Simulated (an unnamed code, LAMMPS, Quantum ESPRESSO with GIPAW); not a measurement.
# P8Al6CaO30: from melt to NMR spectrum

Aim: build a small model, relax it by DFT, and compute the NMR parameters of every atom, sorted by its surroundings. The system is an aluminophosphate glass of 45 atoms, P8Al6CaO30.

### Step 1. Making the glass

A glass has no crystal structure to start from, so one is made by melting and cooling. A pair potential does this in seconds, where DFT would need days.

4 P2O5, 3 Al2O3 and 1 CaO are placed at random in a cube, melted at 3000 K and cooled at 10 K/ps under a pair potential with partial charges, then annealed from 600 K and put through a short minimisation. The parameters are a working set for making starting structures, not a validated force field for this composition.

Input file glass.data:

```
glass

45 atoms
4 atom types

0 8.4530 xlo xhi
0 8.4530 ylo yhi
0 8.4530 zlo zhi

Masses

1 30.974 # P
2 26.982 # Al
3 40.078 # Ca
4 15.999 # O

Atoms # charge

1 1 3.0000 1.1466 5.9336 7.5225
2 1 3.0000 8.1569 2.6703 5.2188
3 1 3.0000 0.9265 4.8533 1.3696
4 1 3.0000 7.6926 8.3392 3.7442
5 1 3.0000 4.1968 6.4701 8.0092
6 1 3.0000 5.7268 6.6634 6.5995
7 1 3.0000 1.8887 1.4385 1.7872
8 1 3.0000 2.8485 7.9165 8.3474
9 2 1.8000 3.8372 0.3670 1.0411
10 2 1.8000 4.2453 5.0522 4.9323
11 2 1.8000 4.5419 7.0600 4.9351
12 2 1.8000 3.2143 8.3233 3.0239
13 2 1.8000 5.6939 7.7149 0.4653
14 2 1.8000 7.6445 4.8013 0.7329
15 3 1.2000 4.8404 0.9510 4.2892
16 4 -1.2000 7.0162 1.6758 3.4681
17 4 -1.2000 1.2309 0.5452 5.1258
18 4 -1.2000 5.1844 6.4689 1.6380
19 4 -1.2000 0.1618 7.2676 1.3686
20 4 -1.2000 5.6233 2.8093 0.9510
21 4 -1.2000 2.6060 6.4943 5.8019
22 4 -1.2000 3.2847 3.6013 2.0479
23 4 -1.2000 6.6230 3.0059 6.4122
24 4 -1.2000 0.6927 6.0493 2.7057
[... 18 lines left out ...]
43 4 -1.2000 2.0891 4.1775 6.1440
44 4 -1.2000 1.4266 2.7605 4.5648
45 4 -1.2000 6.3395 3.2965 3.3521
```

Input file in.glass:

```
units metal
atom_style charge
boundary p p p
read_data glass.data
pair_style hybrid/overlay coul/dsf 0.25 8.0 pedone 5.5
pair_coeff * * coul/dsf
pair_coeff 1 1 pedone 0 1 1 20 # P-P
pair_coeff 1 2 pedone 0 1 1 20 # P-Al
pair_coeff 1 3 pedone 0 1 1 20 # P-Ca
pair_coeff 1 4 pedone 0.831326 2.585833 1.80079 1 # P-O
pair_coeff 2 2 pedone 0 1 1 20 # Al-Al
pair_coeff 2 3 pedone 0 1 1 20 # Al-Ca
pair_coeff 2 4 pedone 0.361581 1.900442 2.164818 0.9 # Al-O
pair_coeff 3 3 pedone 0 1 1 20 # Ca-Ca
pair_coeff 3 4 pedone 0.030211 2.241334 2.923245 5 # Ca-O
pair_coeff 4 4 pedone 0.042395 1.379316 3.618701 22 # O-O
neigh_modify every 1 delay 0 check yes one 4000
minimize 1e-6 1e-6 300 3000
reset_timestep 0
timestep 0.001
velocity all create 3000 3058 mom yes rot yes
thermo_style custom step temp pe press vol density
thermo 5000
fix 1 all nvt temp 3000 3000 0.1
run 20000
unfix 1
timestep 0.002
thermo 11250
dump 1 all custom 27000 quench.dump id type xs ys zs
dump_modify 1 sort id
fix 2 all nvt temp 3000 300 0.1
run 135000
unfix 2
undump 1
thermo 2500
fix 3 all npt temp 600 300 0.1 iso 1.0 1.0 1.0
run 15000
unfix 3
fix 4 all box/relax iso 0.0
minimize 1e-10 1e-8 2000 20000
write_dump all custom final.dump id type xs ys zs modify sort id
```

Started as:

```
$ lmp -in in.glass -log none -nocite
```

Numbers of over 12 decimals in the logs are rounded to 6 here.

The log of the run:

```text
LAMMPS
  orthogonal box = (0 0 0) to (8.453 8.453 8.453)
  45 atoms
   Step          Temp          E_pair         E_mol          TotEng         Press
         0   0             -315.62935      0             -315.62935      259225.46
       139   0             -853.60868      0             -853.60868      5851.6133
139 steps with 45 atoms
Minimization stats:
  Stopping criterion = linesearch alpha is zero
  Energy initial, next-to-last, final =
      -315.62935457121  -853.608680125887  -853.608680125887
   Step          Temp          PotEng         Press          Volume        Density
         0   3000          -853.60868      36025.07       603.99398      2.5560788
      5000   3048.5999     -837.73571     -3071.3989      603.99398      2.5560788
     10000   2896.417      -838.98227     -20793.633      603.99398      2.5560788
     15000   2910.9582     -840.94005     -758.94329      603.99398      2.5560788
     20000   2707.6735     -844.18387      12717.156      603.99398      2.5560788
20000 steps with 45 atoms
   Step          Temp          PotEng         Press          Volume        Density
     20000   2707.6735     -844.18387      12717.156      603.99398      2.5560788
     22500   3016.7107     -845.45033      47207.015      603.99398      2.5560788
     33750   2754.3598     -841.46004      30078.333      603.99398      2.5560788
     45000   2727.6732     -843.94373      59160.675      603.99398      2.5560788
     56250   2868.2325     -849.90743      17810.157      603.99398      2.5560788
     67500   2055.7832     -850.72078     -37006.317      603.99398      2.5560788
     78750   1744.5843     -850.18225      20271.502      603.99398      2.5560788
     90000   1606.0582     -852.61446      30769.149      603.99398      2.5560788
    101250   1416.0604     -855.56049     -39956.984      603.99398      2.5560788
    112500   1453.0658     -858.0148       48230.252      603.99398      2.5560788
    123750   735.13569     -857.37701      32537.968      603.99398      2.5560788
    135000   754.70647     -860.17628      39085.18       603.99398      2.5560788
    146250   513.21313     -861.54687      42314.325      603.99398      2.5560788
    155000   335.55444     -861.82201      5141.5458      603.99398      2.5560788
135000 steps with 45 atoms
   Step          Temp          PotEng         Press          Volume        Density
    155000   335.55444     -861.82201      5141.5458      603.99398      2.5560788
    157500   476.56297     -860.35203      28049.322      624.16113      2.4734898
    160000   396.6402      -860.81176      4739.1506      617.30705      2.5009534
    162500   547.67522     -860.90281     -9301.82        643.54433      2.3989896
    165000   433.12304     -860.77633     -13081.011      650.94166      2.3717274
    167500   353.10526     -861.4637       22564.458      628.74866      2.4554425
    170000   292.63192     -862.006        14380.01       627.76209      2.4593014
15000 steps with 45 atoms
WARNING: Energy due to 1 extra global DOFs will be included in minimizer energies
   Step          Temp          PotEng         Press          Volume        Density
    170000   292.63192     -862.006        14380.01       627.76209      2.4593014
    170010   292.63192     -862.00819      13752.991      627.93768      2.4586137
10 steps with 45 atoms
Minimization stats:
  Stopping criterion = energy tolerance
  Energy initial, next-to-last, final =
     -862.005998205869  -862.008192099919  -862.008192171775
```

### Step 2. Relaxation by DFT

NMR parameters follow bond lengths and angles closely, so the start is relaxed by DFT first. Cell and atoms are free.

This step: DFT, PBE, plane waves, PAW, scalar-relativistic, relaxation; PAW set soft_1 (unnamed code).

Input file input.yaml:

```yaml
crystal:
  lattice:
    - [8.5632544484, 0.0, 0.0]
    - [0.0, 8.5632544484, 0.0]
    - [0.0, 0.0, 8.5632544484]
  atoms:
    - { symbol: P, position: [0.907776, 0.792211, 0.699308] }
    - { symbol: P, position: [0.339716, 0.568589, 0.438024] }
    - { symbol: P, position: [0.230189, 0.090373, 0.184101] }
    - { symbol: P, position: [0.382419, 0.007954, 0.690383] }
    - { symbol: P, position: [0.576495, 0.226333, 0.894159] }
    - { symbol: P, position: [0.853917, 0.593656, 0.1349] }
    - { symbol: P, position: [0.721645, 0.111291, 0.197868] }
    - { symbol: P, position: [0.873295, 0.294809, 0.699861] }
    - { symbol: Al, position: [0.181518, 0.460353, 0.113218] }
    - { symbol: Al, position: [0.693711, 0.436128, 0.418308] }
    - { symbol: Al, position: [0.157214, 0.520065, 0.7732] }
    - { symbol: Al, position: [0.491693, 0.915615, 0.37385] }
    - { symbol: Al, position: [0.98686, 0.926128, 0.024926] }
    - { symbol: Al, position: [0.065789, 0.039317, 0.52003] }
    - { symbol: Ca, position: [0.524253, 0.642336, 0.822962] }
    - { symbol: O, position: [0.234138, 0.517754, 0.310551] }
    - { symbol: O, position: [0.487638, 0.010793, 0.550467] }
    - { symbol: O, position: [0.671498, 0.96271, 0.276154] }
    - { symbol: O, position: [0.772595, 0.567999, 0.295369] }
    - { symbol: O, position: [0.714597, 0.249192, 0.308607] }
    - { symbol: O, position: [0.792578, 0.410514, 0.593883] }
    - { symbol: O, position: [0.493469, 0.47816, 0.439683] }
    - { symbol: O, position: [0.2324, 0.065465, 0.627753] }
    - { symbol: O, position: [0.232769, 0.255975, 0.126573] }
    - { symbol: O, position: [0.353412, 0.851602, 0.768404] }
    - { symbol: O, position: [0.884793, 0.076947, 0.117893] }
    - { symbol: O, position: [0.019851, 0.346907, 0.779989] }
    - { symbol: O, position: [0.975838, 0.465819, 0.120067] }
    - { symbol: O, position: [0.498492, 0.381138, 0.869873] }
    - { symbol: O, position: [0.995763, 0.649538, 0.751752] }
    - { symbol: O, position: [0.919287, 0.166755, 0.590496] }
    - { symbol: O, position: [0.383999, 0.033586, 0.25107] }
    - { symbol: O, position: [0.738554, 0.235027, 0.804815] }
    - { symbol: O, position: [0.263011, 0.543037, 0.596391] }
    - { symbol: O, position: [0.465209, 0.109065, 0.819361] }
    - { symbol: O, position: [0.177978, 0.978276, 0.053983] }
    - { symbol: O, position: [0.92111, 0.90514, 0.838737] }
    - { symbol: O, position: [0.728558, 0.598342, 0.010094] }
    - { symbol: O, position: [0.230641, 0.552626, 0.954274] }
    - { symbol: O, position: [0.12852, 0.078695, 0.32824] }
    - { symbol: O, position: [0.943832, 0.748106, 0.131151] }
    - { symbol: O, position: [0.73741, 0.757255, 0.665018] }
    - { symbol: O, position: [0.984033, 0.862189, 0.556404] }
    - { symbol: O, position: [0.625701, 0.164762, 0.056541] }
    - { symbol: O, position: [0.401938, 0.733573, 0.40374] }
  symmetry: { detect: false }
kpoints:
  mp_grid: { grid: [2, 2, 2] }
scf:
  occupations: { method: fermi_dirac, width: 0.05 }
hamiltonian:
  xc: pbe
  pseudopotentials: { kind: paw, paw: { folder: soft_1 } }
output:
  forces: true
  stress: true
relax:
  f_tol: 0.04
  max_steps: 160
  escape_saddle: false
  cell: { stress_tol: 0.4, fix: [] }
```

Started as:

```
$ dft run input.yaml --threads 4 --pin off --max-ram 14336MiB --backend cpu --events-out ev --progress --plain --runs-dir out
```

The log of the run:

```text
Engine: dft, aarch64-unknown-linux-gnu
Pseudopotentials: kind: paw
Pseudopotential: P, paw, valence charge 5, recommended cutoff 420 eV (normal), soft_1/P.paw
Pseudopotential: Al, paw, valence charge 3, recommended cutoff 420 eV (normal), soft_1/Al.paw
Pseudopotential: Ca, paw, valence charge 10, recommended cutoff 420 eV (normal), soft_1/Ca.paw
Pseudopotential: O, paw, valence charge 6, recommended cutoff 420 eV (normal), soft_1/O.paw
Functional definition: PBE
  parameter kappa = 0.804
  parameter beta = 0.066725
  exchange = pbe_x(kappa = kappa, mu = beta*pi^2/3)
  correlation = pbe_c(beta = beta)
Crystal: 45 atoms, lattice volume = 627.938 Å³
Basis set: ecut = 420 eV, 12197 PW (Γ), exchange–correlation on 120×120×120 points (8 copies of the dense FFT grid, shifted against one another)
Bands: 169, of which v1, the nominal top of the filled ones, is band 124 counted from 1 (123 counted from 0)
Symmetry: 1 space group operations
k-points: 8
Non-local potential: P, projectors of the file, l = 0: 2, l = 1: 2, l = 2: 1
Non-local potential: Al, projectors of the file, l = 0: 2, l = 1: 2, l = 2: 1
Non-local potential: Ca, projectors of the file, l = 0: 3, l = 1: 2, l = 2: 2
Non-local potential: O, projectors of the file, l = 0: 2, l = 1: 2, l = 2: 1
PAW form: soft (Blöchl's): semilocal exchange-correlation on the pseudo side does not see the compensation charge
PAW one-centre angular grid: P, 110 points (default); XC on 64 Gauss nodes
PAW one-centre angular grid: Al, 110 points (default); XC on 64 Gauss nodes
PAW one-centre angular grid: Ca, 110 points (default); XC on 64 Gauss nodes
PAW one-centre angular grid: O, 110 points (default); XC on 64 Gauss nodes
Initial density: superposition of atomic densities (chi_scale 0.1, normalization cell, long waves kept (reshape's long-wave potential 0.43 eV rms))
Initial wavefunctions: pseudopotential atomic-orbital guess
Functional: x = pbe(κ = 0.804, μ = 0.219515), c = pbe(β = 0.066725)
SCF iter   1: F=—  HF=-28174.895275 eV  |F-HF|=—  |Δ(HF+E_count)|=         —  Δρ=1.24e-1  dr2=9.66e1  ethr=3.10e-3  ⟨swp⟩=10.5  Hψ=8712  notcnv=0  defer=124
preconditioner: auto → Resta (q_TF=auto, 2.337 Å⁻¹)  ε∞=2.9  [insulator: Δε(μ)=2.443 eV  Ē_g=16.648 eV  σ=0.050 eV  W_gap=1.00  n_scr=146 (ndim 8)  ℏωp=23.0 eV  f_vac=0.083  D(μ)=0.00/eV (n_scr^D=0)  ε∞_Penn≈2.9]
SCF iter   2: F=—  HF=-28147.740925 eV  |F-HF|=—  |Δ(HF+E_count)|=    2.72e1  Δρ=4.22e-2  dr2=7.99e0  ethr=3.10e-3  ⟨swp⟩=5.0  Hψ=3426  notcnv=0  defer=302
SCF iter   3: F=—  HF=-28146.143734 eV  |F-HF|=—  |Δ(HF+E_count)|=    1.60e0  Δρ=1.96e-2  dr2=2.26e0  ethr=3.10e-3  ⟨swp⟩=3.2  Hψ=1662  notcnv=0  defer=309
SCF iter   4: F=—  HF=-28145.797882 eV  |F-HF|=—  |Δ(HF+E_count)|=   3.46e-1  Δρ=4.88e-3  dr2=1.31e-1  ethr=9.13e-4  ⟨swp⟩=5.8  Hψ=3772  notcnv=0  defer=316
SCF iter   5: F=—  HF=-28145.799882 eV  |F-HF|=—  |Δ(HF+E_count)|=   2.00e-3  Δρ=2.36e-3  dr2=2.92e-2  ethr=5.28e-5  ⟨swp⟩=3.2  Hψ=2511  notcnv=0  defer=316
SCF iter   6: F=—  HF=-28145.804661 eV  |F-HF|=—  |Δ(HF+E_count)|=   4.78e-3  Δρ=6.64e-4  dr2=3.23e-3  ethr=1.18e-5  ⟨swp⟩=2.0  Hψ=1840  notcnv=0  defer=316
SCF iter   7: F=—  HF=-28145.807263 eV  |F-HF|=—  |Δ(HF+E_count)|=   2.60e-3  Δρ=3.47e-4  dr2=6.41e-4  ethr=1.30e-6  ⟨swp⟩=2.8  Hψ=2122  notcnv=0  defer=316
SCF iter   8: F=—  HF=-28145.807360 eV  |F-HF|=—  |Δ(HF+E_count)|=   9.70e-5  Δρ=9.71e-5  dr2=5.89e-5  ethr=2.58e-7  ⟨swp⟩=2.9  Hψ=2307  notcnv=0  defer=316
SCF iter   9: F=—  HF=-28145.806890 eV  |F-HF|=—  |Δ(HF+E_count)|=   4.70e-4  Δρ=4.80e-5  dr2=1.24e-5  ethr=2.37e-8  ⟨swp⟩=2.5  Hψ=2308  notcnv=0  defer=316
SCF iter  10: F=—  HF=-28145.806893 eV  |F-HF|=—  |Δ(HF+E_count)|=   2.67e-6  Δρ=1.75e-5  dr2=1.70e-6  ethr=5.00e-9  ⟨swp⟩=3.0  Hψ=2071  notcnv=0  defer=316
[...]
E sigma→0 (E₀):  -28149.987753 eV
Fermi energy:    4.563573 eV
--- Per-component energies (eV) ---
  E_band       = -1464.361266
  E_kinetic    = 6149.241840
  E_local      = -17905.773950  (includes V_loc(G=0)·N_el)
  E_nonlocal   = 1955.037814
  E_hartree    = 6705.507767
  E_xc         = -3108.369236
  E_vxc        = -3592.095571  (∫ρ·V_xc dr)
  E_paw        = -13048.807931  (= ΣΔE_a)
  E_vpaw       = -1481.811136  (= ΣTr[D̂ρ^β])
  E_aug_tail   = 0.023657  (compensation charges beyond the density's cutoff)
  E_ewald      = -8896.847714
  E_smearing   = -0.000000  (= −TS)
  E_closure    = -0.000000  (closes the sum)
  Σ components = -28149.987753   (vs F -28149.987753, Δ=0.00e0)
--- Forces (eV/Å), atoms counted from 1 ---
  atom   1  P      0.01196686    -0.00115953    -0.00379951
  atom   2  P     -0.01195477    -0.00039197     0.01173386
  atom   3  P      0.00218771    -0.00359611    -0.01116370
  atom   4  P     -0.00552364    -0.00007942     0.01254388
  atom   5  P     -0.01906206     0.00544713     0.01115207
  atom   6  P      0.00477203     0.00112569     0.00451669
  atom   7  P     -0.00761032     0.00614981     0.00269918
  atom   8  P     -0.00804749     0.00329317     0.00134493
  atom   9  Al    -0.00317565     0.00558994     0.00187893
  atom  10  Al    -0.00833967     0.00137940     0.00121531
  atom  11  Al     0.01089268    -0.00658069     0.00525579
  atom  12  Al    -0.00552867     0.00138087     0.00315942
  atom  13  Al     0.00643557     0.00252750    -0.00317012
  atom  14  Al    -0.00375008     0.00284073    -0.00797878
[...]
atom  41  O     -0.00885754    -0.00381472    -0.00307723
  atom  42  O     -0.00415141    -0.00171934     0.00617564
  atom  43  O      0.00027162    -0.00062467     0.00515727
  atom  44  O      0.00305896    -0.00142033    -0.00095472
  atom  45  O      0.01089811     0.00100517    -0.01051219
  max |Σ_I F_I| component: 1.66e-5 eV/Å
--- Stress (GPa, compression-positive) ---
       -0.011645      -0.011379      -0.011736
       -0.011377       0.001426       0.020735
       -0.011730       0.020734      -0.016020
  P = ⅓ Tr σ = -0.0087 GPa (-0.087 kbar)
--- Relaxed structure (18 steps of the walk, 16 accepted, 2 SCFs on fresh bases) ---
  F+E_penalty+E_count = -28149.98775320 eV   max|allowed force component| = 2.334e-2 eV/Å   (the final SCF, on the basis selected at the relaxed cell)
  cell:  # Å, volume = 649.3621 Å³
    - [8.526025, -0.256240, -0.00730668]
    - [-0.256240, 8.890757, 0.224256]
    - [-0.00730668, 0.224256, 8.579547]
  atoms:
    - { symbol: P, position: [0.896907, 0.787339, 0.716417] }
    - { symbol: P, position: [0.357458, 0.570960, 0.425334] }
    - { symbol: P, position: [0.209178, 0.102075, 0.204361] }
    - { symbol: P, position: [0.396732, -0.023729, 0.696370] }
    - { symbol: P, position: [0.587369, 0.220740, 0.869346] }
    - { symbol: P, position: [0.852096, 0.605275, 0.142573] }
    - { symbol: P, position: [0.716602, 0.128934, 0.184687] }
    - { symbol: P, position: [0.878243, 0.290091, 0.680187] }
    - { symbol: Al, position: [0.180334, 0.459938, 0.111753] }
    - { symbol: Al, position: [0.690046, 0.421533, 0.400646] }
    - { symbol: Al, position: [0.150235, 0.533694, 0.760243] }
    - { symbol: Al, position: [0.485594, 0.925761, 0.371366] }
    - { symbol: Al, position: [0.962034, 0.938198, 0.031571] }
    - { symbol: Al, position: [0.065970, 0.033211, 0.540435] }
    - { symbol: Ca, position: [0.529402, 0.619674, 0.852114] }
    - { symbol: O, position: [0.247662, 0.543071, 0.287022] }
    - { symbol: O, position: [0.510261, 0.00151931, 0.556228] }
    - { symbol: O, position: [0.654393, 0.975984, 0.257346] }
    - { symbol: O, position: [0.801551, 0.571985, 0.315927] }
    - { symbol: O, position: [0.722330, 0.252401, 0.301486] }
    - { symbol: O, position: [0.775399, 0.396119, 0.587355] }
    - { symbol: O, position: [0.492147, 0.460838, 0.425875] }
    - { symbol: O, position: [0.241257, 0.049711, 0.653700] }
    - { symbol: O, position: [0.227146, 0.268957, 0.150886] }
    - { symbol: O, position: [0.378548, 0.820270, 0.769107] }
    - { symbol: O, position: [0.866098, 0.100391, 0.098196] }
    - { symbol: O, position: [0.016921, 0.365635, 0.762457] }
    - { symbol: O, position: [0.977375, 0.491476, 0.105274] }
    - { symbol: O, position: [0.519884, 0.362966, 0.816501] }
[...]
- { symbol: O, position: [0.930256, 0.767718, 0.137403] }
    - { symbol: O, position: [0.728778, 0.727961, 0.702351] }
    - { symbol: O, position: [0.963364, 0.859015, 0.558406] }
    - { symbol: O, position: [0.597410, 0.195503, 0.053085] }
    - { symbol: O, position: [0.428013, 0.735655, 0.403841] }
[key lines of the parts left out:]
SCF converged after 4 iterations
Free energy (F): -28149.987753 eV
```

Wall time 4.1 min (4 threads of Arm Neoverse V2, shared host); peak memory 2.5 GiB.

The steps of the relaxation:

| step | energy less that of the first step (eV) | largest force component (eV/Å) | pressure (GPa) | volume (Å³) |
| --- | --- | --- | --- | --- |
| 1 | 0.0000 | 4.8160 | 5.28 | 627.94 |
| 2 | -2.0416 | 3.1775 | 2.70 | 638.17 |
| 3 | -3.3744 | 1.1022 | -0.56 | 654.88 |
| 4 | -3.6544 | 0.7320 | -0.27 | 648.80 |
| 5 | -3.8214 | 0.5292 | -0.09 | 647.88 |
| 6 | -3.9857 | 0.3216 | 0.13 | 645.40 |
| 7 | -3.9865 | 0.4390 | 0.11 | 643.49 |
| 8 | -4.0543 | 0.2387 | 0.03 | 646.41 |
| 9 | -4.0738 | 0.1506 | -0.04 | 644.70 |
| 10 | -4.0771 | 0.1075 | 0.01 | 645.64 |
| 11 | -4.0775 | 0.1067 | 0.06 | 645.61 |
| 12 | -4.0812 | 0.0461 | 0.03 | 645.64 |
| 13 | -4.0823 | 0.0442 | -0.02 | 645.59 |
| 14 | -4.0854 | 0.0574 | 0.17 | 643.11 |
| 15 | -4.0835 | 0.0167 | -0.01 | 645.33 |
| 16* | -4.1706 | 0.0161 | 0.23 | 645.33 |
| 17 | -4.1715 | 0.0920 | 0.18 | 646.88 |
| 18 | -4.1710 | 0.0488 | -0.02 | 649.31 |
| 19 | -4.1716 | 0.0235 | -0.02 | 649.36 |
| 20* | -4.1809 | 0.0233 | -0.01 | 649.36 |

Relaxation steps marked * repeat the geometry before them on a plane-wave basis chosen anew for their cell, so energy and pressure can jump there. Relaxation steps 7, 14 were tried and not accepted.

| cell as run | before | after | change |
| --- | --- | --- | --- |
| a (Å) | 8.563 | 8.530 | -0.4 % |
| b (Å) | 8.563 | 8.897 | +3.9 % |
| c (Å) | 8.563 | 8.582 | +0.2 % |
| α (°) | 90.00 | 87.06 | -3.3 % |
| β (°) | 90.00 | 90.14 | +0.2 % |
| γ (°) | 90.00 | 93.37 | +3.7 % |
| volume (Å³/atom) | 13.95 | 14.43 | +3.4 % |

The atoms that moved most (Å, as changes of fractional coordinates times the final cell):

| atom | dx | dy | dz | length |
| --- | --- | --- | --- | --- |
| O29 | 0.187 | -0.179 | -0.462 | 0.530 |
| O39 | 0.277 | -0.258 | -0.203 | 0.430 |
| O42 | -0.066 | -0.250 | 0.314 | 0.407 |
| O44 | -0.249 | 0.280 | -0.023 | 0.375 |
| O25 | 0.222 | -0.285 | -0.001 | 0.361 |
| O35 | 0.172 | -0.300 | 0.083 | 0.356 |
| O36 | -0.198 | 0.269 | 0.106 | 0.351 |
| O33 | 0.208 | -0.277 | 0.052 | 0.350 |

(Continued in part 2 of 3.)

[Banner, clock, file and message-heading lines were taken out of the pw.x and gipaw.x logs.]

[Logs are printed without paths, hosts, clocks, repeated set-up lines and the standing remarks that a program may print on its own settings, such as how far it seeks lower states.]

[Hosts, paths, dates, database ids (printed as entryN), source tags and the programs' standing remarks are cut or masked in the printed files.]

[Where a shifted k mesh is named, it is that of the shielding runs; field gradients and relaxations by the unnamed code can have run on the unshifted mesh.]

[This study's Quantum ESPRESSO runs used a patched development version (8.0dev).]
